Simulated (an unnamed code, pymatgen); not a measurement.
# Powder patterns of LuHg3 with pymatgen

Wanted: positions, intensities and indices of the lines of LuHg3. The structure is made up (other elements in a known structure type) and was relaxed with DFT (PBE) in that symmetry; it need not be stable.

Library: pymatgen 2026.9.24; kinematic powder neutron diffraction, constant wavelength, bound coherent scattering lengths of natural elements, Lorentz factor 1/(sin² θ cos θ), nuclear scattering alone.

## Run 1: neutrons of λ = 1.594 Å

sample.cif:

```cif
data_sample
_cell_length_a 7.20363
_cell_length_b 7.20363
_cell_length_c 7.20363
_cell_angle_alpha 90.0000
_cell_angle_beta 90.0000
_cell_angle_gamma 90.0000
_space_group_name_H-M_alt 'P 1'
_space_group_IT_number 1
loop_
_space_group_symop_operation_xyz
  'x,y,z'
loop_
_atom_site_label
_atom_site_type_symbol
_atom_site_fract_x
_atom_site_fract_y
_atom_site_fract_z
_atom_site_occupancy
  Hg1 Hg 0.250000 0.250000 0.750000 1
  Hg2 Hg 0.500000 0.000000 0.000000 1
  Hg3 Hg 0.250000 0.750000 0.750000 1
  Hg4 Hg 0.250000 0.750000 0.250000 1
  Hg5 Hg 0.500000 0.500000 0.500000 1
  Hg6 Hg 0.250000 0.250000 0.250000 1
  Hg7 Hg 0.750000 0.250000 0.250000 1
  Hg8 Hg 0.000000 0.000000 0.500000 1
  Hg9 Hg 0.750000 0.750000 0.250000 1
  Hg10 Hg 0.750000 0.750000 0.750000 1
  Hg11 Hg 0.000000 0.500000 0.000000 1
  Hg12 Hg 0.750000 0.250000 0.750000 1
  Lu1 Lu 0.000000 0.000000 0.000000 1
  Lu2 Lu 0.000000 0.500000 0.500000 1
  Lu3 Lu 0.500000 0.000000 0.500000 1
  Lu4 Lu 0.500000 0.500000 0.000000 1
```

run.py:

```python
from pymatgen.analysis.diffraction.neutron import NDCalculator
from pymatgen.core import Structure

s = Structure.from_file("sample.cif")
print(s.composition.formula, "|", len(s), "sites | density %.3f g/cm^3" % s.density)
calc = NDCalculator(wavelength=1.594, debye_waller_factors={"Hg": 0.25, "Lu": 0.28})
pat = calc.get_pattern(s, two_theta_range=(0, 90))
print("two_theta,d_spacing,intensity,reflections")
for tt, d, i, hkls in zip(pat.x, pat.d_hkls, pat.y, pat.hkls):
    if i < 1:
        continue
    print(f"{tt:.3f},{d:.4f},{i:.2f}," + " ".join("(" + " ".join(map(str, h["hkl"])) + ")x%d" % h["multiplicity"] for h in hkls))
```

```console
$ python run.py
```

```text
Lu4 Hg12 | 16 sites | density 13.802 g/cm^3
two_theta,d_spacing,intensity,reflections
22.096,4.1590,2.56,(1 1 1)x8
25.568,3.6018,1.44,(2 0 0)x6
36.472,2.5469,100.00,(2 2 0)x12
43.055,2.1720,2.17,(3 1 1)x24
52.534,1.8009,25.96,(4 0 0)x6
57.667,1.6526,1.31,(3 3 1)x24
59.312,1.6108,1.25,(4 2 0)x24
65.642,1.4704,72.44,(4 2 2)x24
70.185,1.3863,1.30,(5 1 1)x24 (3 3 3)x8
77.492,1.2734,28.70,(4 4 0)x12
81.771,1.2176,1.60,(5 3 1)x48
88.812,1.1390,49.16,(6 2 0)x24
```

Time and hardware: 1.2 s on 4 threads of Arm Neoverse V2 (shared host), peak memory 0.16 GiB.

12 lines are printed; the strongest is 220 at 36.47° (d = 2.547 Å).

**Reading.** The cell of run 1 is cubic, Fm-3m. All indices obey h, k, l all odd or all even, so the lattice is face-centred (F). The space group sets no further condition on zones or rows. Absences alone leave F23, Fm-3, F432, F-43m and Fm-3m; intensities must choose among them.

[Logs are printed without paths, hosts, clocks, repeated set-up lines and the standing remarks that a program may print on its own settings, such as how far it seeks lower states.]

[A formula made up here can match a known compound.]
